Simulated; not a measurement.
# PbO (model cell, started as zinc blende), mode at q = (0, -0.5, -0.5) of 140.6i cm⁻¹, pattern of space group no. 20: energy from the parent against largest atomic shift, fitted and tested on a withheld row

System: PbO (model cell, started as zinc blende), mode at q = (0, -0.5, -0.5) of 140.6i cm⁻¹, pattern of space group no. 20, 2 Pb and 2 O in the cell. Cell as run: a = 3.940, b = 3.940, c = 5.572 Å, angles 90.0, 90.0, 90.0°, 4 atoms. From the study “What PbO (model cell, started as zinc blende) distorts into”.

Method: DFT PBEsol, scalar-relativistic, plane waves, PAW. Settings shared by all rows: cutoff 420 eV. Each path keeps the symmetry of its pattern, so a lower phase may lie along a pattern not tried. Spin-orbit coupling is left out, which can matter for the heavy elements here. The starting cell was built on a prototype and not taken from a measurement, so the phase need not exist.

Computed values, one withheld:

| largest atomic shift (Å) | energy from the parent (meV/atom) |
| --- | --- |
| 0 | 0.00 |
| 0.04 | ? |
| 0.08 | -1.93 |
| 0.14 | -5.42 |
| 0.22 | -11.24 |
| 0.32 | -17.17 |
| 0.45 | -16.45 |
| 0.6 | 2.66 |

Q: Fit the rows given and predict the energy from the parent at largest atomic shift = 0.04 Å.

**Law.** Measured from the parent, where it is zero, the energy is expanded in even powers of the amplitude, as for a mode whose two signs are alike. In symbols, E = c2 u² + c4 u⁴ + c6 u⁶, with energy from the parent in meV/atom.

**Fit.** Least squares on 6 rows gives c2 = -288.622, c4 = 1288.74 and c6 = -1296.01.

| largest atomic shift (Å) | computed | fit | computed − fit |
| --- | --- | --- | --- |
| 0.08 | -1.93 | -1.795 | -0.135 |
| 0.14 | -5.42 | -5.172 | -0.248 |
| 0.22 | -11.24 | -11.097 | -0.143 |
| 0.32 | -17.17 | -17.433 | 0.263 |
| 0.45 | -16.45 | -16.361 | -0.089 |
| 0.6 | 2.66 | 2.650 | 0.010 |

The quadratic term is negative, so the parent is unstable along this mode; the fit's minimum lies at u = 0.378 Å, 18.7 meV/atom down.

**Prediction.** At largest atomic shift = 0.04 Å the law predicts -0.459 meV/atom. The computed value is -0.50 meV/atom, 0.041 below the prediction. The row lies between zero, where the law vanishes, and the first fitted row, so this is an interpolation. The miss is smaller than the rms residual of the fit, 0.172.

Wall times in the study that this comes from, which may hold more runs than are used here (PBEsol, PbO, cutoff 420 eV), all on 4 threads of Intel Xeon 6975P-C (Granite Rapids), shared host:

| run | atoms | k-mesh | q-mesh | runs | wall time |
| --- | --- | --- | --- | --- | --- |
| SCF | 2 | 6×6×6 | – | 1 | 0.31 s |
| cell relaxation | 2 | 10×10×10 | – | 1 | 4.1 s |
| cell relaxation | 2 | 12×12×12 | – | 1 | 1.4 s |
| DFPT phonons | 2 | 12×12×12 | – | 1 | 19 s |
| DFPT phonons | 2 | 12×12×12 | 4×4×4 | 1 | 2 min |
| SCF | 4 | 8×8×6 | – | 16 | 1.6 to 2.6 s each |
| cell relaxation | 4 | 8×8×6 | – | 1 | 91 s |
| cell relaxation | 4 | 6×6×6 | – | 1 | 14 s |
| DFPT phonons and Raman tensors | 4 | 6×6×6 | – | 1 | 4.3 min |

[Hosts, paths, dates, database ids (printed as entryN), source tags and the programs' standing remarks are cut or masked in the printed files.]
